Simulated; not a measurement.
Records of electronic-structure calculations.

```xyz
13
Lattice="4.677 0.000 0.000 2.338 4.050 0.000 0.000 0.000 25.057" Properties=species:S:1:pos:R:3 subject="Simulated STM of Ru(0001)-(√3×√3)R30°-C, hcp site" method="plane-wave DFT, PBE-D3(BJ), built-in PAW; Tersoff-Hamann images (and 1 further level or step)" program="unnamed code" settings_of_one_run="cutoff 420 eV, 18×18×1 k-mesh, Fermi-Dirac occupations, smearing width 0.05 eV, surface Ru(0001)-(√3×√3)R30°-C, hcp site, biases (-0.05, -0.4, -1.2, 0.05, 0.4, 1.2) V, heights (3.5) Å, PAW set soft 2" cost="4 runs, 14 min in all on 4 threads of Arm Neoverse V1, shared host (the runs of this entry)" notes="The program’s warnings: xc potential rough in thin density. Windows of 0.1 eV or less hold few states of the mesh, so their images are sensitive to sampling. The in-plane cell was held at the value typed in, not relaxed. Spin-orbit coupling is left out, which matters for the bands of elements this heavy." work_function="5.56 eV" filled_states_sample_bias_minus_0p05_v_setpoint_the_mean_density_at_3p5_a="corrugation 0.37 Å, highest 1.6 Å off the nearest upper atom (Ru)" filled_states_sample_bias_minus_0p4_v_setpoint_the_mean_density_at_3p5_a="corrugation 0.071 Å, highest 1.6 Å off the nearest upper atom (Ru)" filled_states_sample_bias_minus_1p2_v_setpoint_the_mean_density_at_3p5_a="corrugation 0.095 Å, highest over C" empty_states_sample_bias_plus_0p05_v_setpoint_the_mean_density_at_3p5_a="corrugation 0.14 Å, highest 1.6 Å off the nearest upper atom (Ru)" empty_states_sample_bias_plus_0p4_v_setpoint_the_mean_density_at_3p5_a="corrugation 0.25 Å, highest over C" empty_states_sample_bias_plus_1p2_v_setpoint_the_mean_density_at_3p5_a="corrugation 0.51 Å, highest over C"
Ru    0.779    1.350    8.500
Ru    3.118    2.700    8.500
Ru    3.118    0.000    8.500
Ru    0.000    0.000   10.638
Ru    2.338    1.350   10.638
Ru    4.677    2.700   10.638
Ru    0.779    1.350   12.777
Ru    3.118    2.700   12.777
Ru    3.118    0.000   12.764
Ru    0.036    0.000   14.899
Ru    2.320    1.381   14.899
Ru    4.659    2.669   14.899
C     5.456    4.050   15.954
```

[Logs are printed without paths, hosts, clocks, repeated set-up lines and the standing remarks that a program may print on its own settings, such as how far it seeks lower states.]

[Hosts, paths, dates, database ids (printed as entryN), source tags and the programs' standing remarks are cut or masked in the printed files.]
